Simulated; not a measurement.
# As (honeycomb bilayer): band gap by G0W0 on HSE06, part 2 of 2

Aim: the quasiparticle gap of As (honeycomb bilayer), starting from HSE06.

HSE06, then G0W0 on it, plane waves, PAW. Known limits of the many-body steps: finite bands, screening cutoff and k mesh; no spin-orbit coupling in G0W0.

So far. Step 2 (The starting point: HSE06): Over mesh and listed points the gap is 0.838 eV, from k = (0.067, 0.067, 0.000) to k = (0.350, 0.000, 0.000). The least direct gap found is 1.748 eV, at k = Γ. On the 6×6×1 mesh alone the same run gives 1.063 eV, so that mesh misses an edge of HSE06: 1.063 − 0.838 = +0.225 eV.

In doubt: masses and optical values from hybrid runs of this build are listed as unsure (step 3), which bears on the screening that GW takes from such a start.

## (3) The quasiparticle correction

G0W0 replaces the xc potential by a self-energy built once from the orbitals of the start. Levels are corrected in the window of bands that the input names, at points of the mesh.

This step: G0W0 on HSE06, plane waves, PAW; PAW set soft_1.

File input.yaml:

```yaml
crystal:
  lattice:
    - [3.6140216397, 0.0, 0.0]
    - [-1.8070108198, 3.1298345498, 0.0]
    - [0.0, 0.0, 34.1]
  atoms:
    - { symbol: As, position: [0.3333333333, 0.6666666667, 0.4605382357] }
    - { symbol: As, position: [0.6666666667, 0.3333333333, 0.4201710898] }
    - { symbol: As, position: [0.3333333333, 0.6666666667, 0.5798289102] }
    - { symbol: As, position: [0.0, 0.0, 0.5393127321] }
  periodic: [true, true, false]
kpoints:
  mp_grid: { grid: [6, 6, 1] }
hamiltonian:
  xc: hse06
  pseudopotentials: { kind: paw, paw: { folder: soft_1 } }
scf:
  occupations: { method: fixed }
gw:
  n_empty_bands: 264
  ecut_chi: 45
  qp_bands: [v2, c2]
  qp_kpoints: band_edges
  screening: { model: contour_deformation }
```

Run with:

```bash
$ dft run input.yaml --threads 4 --pin off --max-ram 17510MiB --backend cpu --events-out ev --progress --plain --runs-dir out
```

Numbers of over 12 decimals in the logs are rounded to 6 here.

The log of the run:

```text
[...]
Crystal: 4 atoms, lattice volume = 385.715 Å³
Basis set: ecut = 420 eV, 7433 PW (Γ)
Bands: 36, of which v1, the nominal top of the filled ones, is band 30 counted from 1 (29 counted from 0)
Symmetry: 6 space group operations
[...]
k-points: 7 of 36 (time reversal used)
[...]
SCF iter   9: F=-19424.469941 eV  HF=-19424.469950 eV  |F-HF|=8.89e-6  |Δ(HF+E_count)|=   4.56e-5  Δρ=3.08e-5  dr2=7.17e-6  ethr=8.09e-7  ⟨swp⟩=3.9  Hψ=625  notcnv=0
SCF 1 stopped early in 9 iterations: F = -19424.469941 eV  dr2 = 7.17e-6
[...]
Frozen-core exchange: fock
SCF iter   1: F=—  HF=-19428.928801 eV  |F-HF|=—  |Δ(HF+E_count)|=         —  Δρ=2.88e-3  dr2=1.32e-2  ethr=1.20e-7  ⟨swp⟩=11.9  Hψ=1520  notcnv=0
[...]
SCF iter   8: F=-19428.917792 eV  HF=-19428.917798 eV  |F-HF|=5.68e-6  |Δ(HF+E_count)|=   4.78e-6  Δρ=9.69e-6  dr2=6.89e-6  ethr=8.39e-9  ⟨swp⟩=3.1  Hψ=661  notcnv=0
SCF 2 stopped early in 8 iterations: F = -19428.917792 eV  dr2 = 6.89e-6
hybrid outer 1: dexx = +1.833e-2 eV, tail = 1.90e-4 eV
[...]
Frozen-core exchange: fock
SCF iter   1: F=—  HF=-19428.918858 eV  |F-HF|=—  |Δ(HF+E_count)|=         —  Δρ=3.44e-5  dr2=2.90e-6  ethr=1.58e-6  ⟨swp⟩=2.7  Hψ=568  notcnv=0
[...]
SCF iter   6: F=-19428.918866 eV  HF=-19428.918866 eV  |F-HF|=1.38e-8  |Δ(HF+E_count)|=   2.78e-8  Δρ=1.69e-6  dr2=2.24e-8  ethr=2.10e-10  ⟨swp⟩=3.0  Hψ=594  notcnv=0
SCF 3 converged in 6 iterations: F = -19428.918866 eV  dr2 = 2.24e-8
[...]
NSCF: frozen V_eff on 7 k-points
Exchange-term sweep: 0 of 7 (spin, k) points
Exchange-term sweep: 1 of 7 (spin, k) points
Exchange-term sweep: 2 of 7 (spin, k) points
Exchange-term sweep: 3 of 7 (spin, k) points
Exchange-term sweep: 4 of 7 (spin, k) points
Exchange-term sweep: 5 of 7 (spin, k) points
Exchange-term sweep: 6 of 7 (spin, k) points
Exchange-term sweep: 7 of 7 (spin, k) points
G₀W₀ screening: q 1/7
[... further progress lines ...]
[...]
Free energy (F): -19428.918866 eV
Frozen-core exchange: fock
[...]
Internal energy: -19428.918866 eV  (E = F + TS)
E sigma→0 (E₀):  -19428.918866 eV
Fermi energy:    -5.040714 eV
[...]
--- Band table (eV; the first three rows and the last of 7) ---
  k-point 0: bands = [... 26 lower, -6.0412, -5.8116, -5.8116, -5.0407, -3.2924, -2.2145]
  k-point 1: bands = [... 26 lower, -6.8501, -6.7920, -6.4875, -5.0678, -2.9580, -2.6186]
  k-point 2: bands = [... 26 lower, -7.7780, -7.4324, -7.0072, -6.4210, -3.9780, -2.8284]
  k-point 6: bands = [... 26 lower, -8.8706, -8.2373, -8.0029, -7.3563, -3.4698, -3.0351]
  the weakly bound empty levels are not read free of the cell's end (exact_exchange)
  guard bands above this table: 4 of the run's 36 bands. The solve was not asked for them (output.publish_guard_bands: true or output.eigenvalues: true publishes all)
--- G₀W₀: contour deformation, 7 samples at zero and on the imaginary axis and 2 off it, 36 q-points, 264 empty bands' worth ---
  eigenvalues of the whole cell's RPA ε∞ on this k-mesh (on a slab, of 1 + 4πα/V) = 1.2159, 4.1618, 4.1618; static W/v taken at q = 0 is 0.431460
  gw.qp_kpoints: band_edges: 5 of 7 stored k-points solved, in 1 pass; an edge of the gap read off the rows below is read off those points alone
    valence top: of the k-points left out ik 4 came nearest to being solved in a further pass, in band 30 (counted from 1, as in the quasiparticle table): it holds the edge there only if its correction is more favourable than any solved in that band by at least 0.702 eV; those differ by 0.095 eV
    conduction bottom: of the k-points left out ik 5 came nearest to being solved in a further pass, in band 31 (counted from 1, as in the quasiparticle table): it holds the edge there only if its correction is more favourable than any solved in that band by at least 1.098 eV; those differ by 0.268 eV
    ik  band        ε_KS         Σx   Σc(E_QP)       V_xc       Z   E_QP_lin       E_QP  E_QP is
     0    29     -5.8116   -16.3060     1.2381   -15.2374  0.7703    -5.6427    -5.6422  root
     0    30     -5.0407   -13.9654     0.7058   -13.2942  0.7723    -5.0061    -5.0060  root
     0    31     -3.2924   -10.1983    -3.1373   -13.9064  0.7815    -2.7154    -2.7216  root
     0    32     -2.2145   -10.2072    -3.3055   -14.0717  0.7705    -1.6482    -1.6555  root
     1    29     -6.4875   -16.1666     1.3939   -14.9287  0.7644    -6.3319    -6.3314  root
     1    30     -5.0678   -14.9670     0.9330   -14.1249  0.7692    -4.9770    -4.9768  root
     1    31     -2.9580    -9.1541    -3.1524   -12.7748  0.7725    -2.4848    -2.4897  root
     1    32     -2.6186    -8.8438    -3.1339   -12.4164  0.7703    -2.1774    -2.1799  root
     2    29     -7.0072   -15.1673     1.6097   -13.6267  0.7471    -6.9382    -6.9381  root
     2    30     -6.4210   -15.2601     1.4286   -13.9159  0.7545    -6.3367    -6.3365  root
     2    31     -3.9780    -8.5136    -2.9195   -11.8190  0.7794    -3.5894    -3.5920  root
     2    32     -2.8284    -8.4472    -3.2250   -12.0591  0.7722    -2.4379    -2.4416  root
     3    29     -7.7471   -15.1939     1.8145   -13.4538  0.7331    -7.6731    -7.6727  root
     3    30     -7.1560   -15.2278     1.6110   -13.6986  0.7461    -7.0744    -7.0742  root
     3    31     -3.5621    -8.6100    -3.0808   -12.0878  0.7769    -3.1622    -3.1652  root
     3    32     -3.3057    -8.1263    -3.1487   -11.6280  0.7762    -2.9501    -2.9528  root
     6    29     -8.0029   -15.6477     2.0421   -13.7097  0.7350    -7.8998    -7.8988  root
     6    30     -7.3563   -15.8480     1.7964   -14.1812  0.7416    -7.2273    -7.2268  root
     6    31     -3.4698    -7.5318    -3.0300   -10.8648  0.7731    -3.1650    -3.1668  root
     6    32     -3.0351    -7.8592    -3.1120   -11.3185  0.7706    -2.6869    -2.6878  root
```

Run time: 8.2 min. Hardware: 4 threads of Arm Neoverse V1, shared host; peak memory 5 GiB; 31 min of CPU time.

This step gave:

- bands summed: 294
- plane waves in the screening matrix: 223
- q-points in the mesh: 36
- G0W0 gap over the corrected points: 1.385 eV
- k of the valence top: 0, 0.1667, 0
- k of the conduction bottom: 0, 0.3333, 0
- starting gap on the mesh: 1.063 eV
- Z at the valence top: 0.7692
- Z at the conduction bottom: 0.7794
- least direct G0W0 gap over the corrected points: 2.284 eV

Over 5 of 7 irreducible mesh points the G0W0 gap is 1.385 eV, from k = (0.000, 0.167, 0.000) to k = (0.000, 0.333, 0.000). The HSE06 gap of this run on the mesh is 1.063 eV. Other states bound it: the two that bound the G0W0 gap lie 1.090 eV apart in HSE06, so state for state the correction is 1.385 − 1.090 = +0.295 eV, while gap against gap it is 1.385 − 1.063 = +0.322 eV.

Labels follow the order of the start: v1 is the top filled band, c1 the lowest empty one; levels that stay degenerate share a row, the window can cut a multiplet, doubted levels are not marked in this list, bands outside the window were not corrected, and the list may be a part of the corrected levels. The levels before and after the correction (eV, zero at the valence-band top of each column):

```tsv
	conduction bottom	valence top
HSE06	1.06	0.00
G0W0	1.38	0.00
```

```tsv
	level	occupation	energy (eV)
HSE06	(0 0.167 0) v2	2	-1.447
HSE06	(0 0.167 0) v1	2	-0.027
HSE06	(0 0.167 0) c1	0	2.083
HSE06	(0 0.167 0) c2	0	2.422
HSE06	(0 0.333 0) v2	2	-1.967
HSE06	(0 0.333 0) v1	2	-1.380
HSE06	(0 0.333 0) c1	0	1.063
HSE06	(0 0.333 0) c2	0	2.212
G0W0	(0 0.167 0) v2	2	-1.355
G0W0	(0 0.167 0) v1	2	0.000
G0W0	(0 0.167 0) c1	0	2.487
G0W0	(0 0.167 0) c2	0	2.797
G0W0	(0 0.333 0) v2	2	-1.961
G0W0	(0 0.333 0) v1	2	-1.360
G0W0	(0 0.333 0) c1	0	1.385
G0W0	(0 0.333 0) c2	0	2.535
```

The parts of the quasiparticle energy for the two states that bound the G0W0 gap, in eV on the run's own scale (QP = start + Σx + Σc − Vxc, with Σc at the quasiparticle energy):

```tsv
edge	k	band	start	Σx	Σc	Vxc	Z	QP
valence top	(0.000, 0.167, 0.000)	30	−5.068	−14.967	0.933	−14.125	0.769	−4.977
conduction bottom	(0.000, 0.333, 0.000)	31	−3.978	−8.514	−2.920	−11.819	0.779	−3.592
```

For a hybrid start, Vxc holds its share of exact exchange.

## (4) The runs together

Each gap is the least one over the points named; times are wall times on shared hosts, not benchmarks. A G0W0 time includes the run's own self-consistent start. Runs with listed points see these and the mesh alone, so an edge that moves elsewhere is missed.

```tsv
level	mesh	files, cutoff	bands summed, screening	points	gap (eV)	valence top	conduction bottom	least direct gap (eV)	time
HSE06	6×6×1	soft_1 PAW, 420 eV	-	mesh and listed points	0.838	(0.067, 0.067, 0.000)	(0.350, 0.000, 0.000)	1.748	2.2 min
G0W0@HSE06	6×6×1	soft_1 PAW, 420 eV	294, 45 eV	5 of 7 irreducible mesh points	1.385	(0.000, 0.167, 0.000)	(0.000, 0.333, 0.000)	2.284	8.2 min
```

## (5) Summary of results

```json
{
 "HSE06 gap over mesh and listed points": "0.838 eV, from k = (0.067, 0.067, 0.000) to k = (0.350, 0.000, 0.000)",
 "G0W0@HSE06 gap over 5 of 7 irreducible mesh points": "1.385 eV, from k = (0.000, 0.167, 0.000) to k = (0.000, 0.333, 0.000)",
 "GW settings": "6×6×1 mesh, 264 empty bands, screening to 45 eV, PAW set soft_1 files",
 "known limits": "finite bands, screening cutoff and k mesh; no spin-orbit coupling in G0W0"
}
```

In words: Over 5 of 7 irreducible mesh points the G0W0 gap is 1.385 eV, from k = (0.000, 0.167, 0.000) to k = (0.000, 0.333, 0.000). The HSE06 gap of this run on the mesh is 1.063 eV. Other states bound it: the two that bound the G0W0 gap lie 1.090 eV apart in HSE06, so state for state the correction is 1.385 − 1.090 = +0.295 eV, while gap against gap it is 1.385 − 1.063 = +0.322 eV. The valence state moves by −4.977 − (−5.068) = +0.091 eV and the conduction state by −3.592 − (−3.978) = +0.386 eV, on the run's own scale; how far single levels stand from their limit in bands is not shown. Over mesh and listed points, HSE06 puts the valence top at k = (0.067, 0.067, 0.000) and conduction bottom at k = (0.350, 0.000, 0.000), where no G0W0 correction was computed. The G0W0 gap over the whole zone is therefore not known from this run; at its settings it can only be equal to or under the 1.385 eV found, and no correction is carried over from another point. For the start itself the gap is 0.838 eV over mesh and listed points and 1.063 eV on the mesh of the G0W0 run. No second run with other bands and screening cutoff is shown, so the distance to the basis limit is not known. On another start, G0W0@PBE runs of this series (6×6×1 mesh, soft_1 PAW; not shown as steps) give 1.078 eV with 259 bands and 41 eV and 1.199 eV with 598 bands and 75 eV. G0W0 on other starts in this series, not shown as steps and not all at these settings: 1.078 eV on PBE (6×6×1, soft_1 PAW, 259 bands, 41 eV). Two runs of this series at another level, not shown as steps, test spin-orbit coupling. PBE+SOC against PBE: 0.367 − 0.390 = −0.023 eV, with the same mesh, set of files (read in its fully relativistic form for the spin-orbit run) and cutoff, and both edges at the same k points. The spin-orbit run sees mesh and listed points alone, so its gap is an upper bound: the coupling can move an edge off these points, the more so as this crystal has no centre of inversion, and the change over the zone, its sign included where it is small, is not known. What spin-orbit coupling does to the G0W0 levels was not computed, so no sum with the G0W0 gap is formed. The G0W0 runs are scalar-relativistic. No pair of G0W0 runs that differ in the mesh alone is shown (6×6×1 is a supercell whose nearest images lie 22 Å apart), so the error from the mesh is not known here. G0W0 is shown with one set of atomic data (soft_1 PAW), so the error from the files is not known here.

[Paths, hosts, dates, memory and timing lines, banners, echoed tables and standing remarks are left out of the program output.]

[Logs are printed without paths, hosts, clocks, repeated set-up lines and the standing remarks that a program may print on its own settings, such as how far it seeks lower states.]

[Runs of the session that timed out or met a known fault of the program may be left out.]

[Cells called generated may have been cut or substituted from an entry of the Crystallography Open Database or the Materials Project.]

[Hosts, paths, dates, database ids (printed as entryN), source tags and the programs' standing remarks are cut or masked in the printed files.]
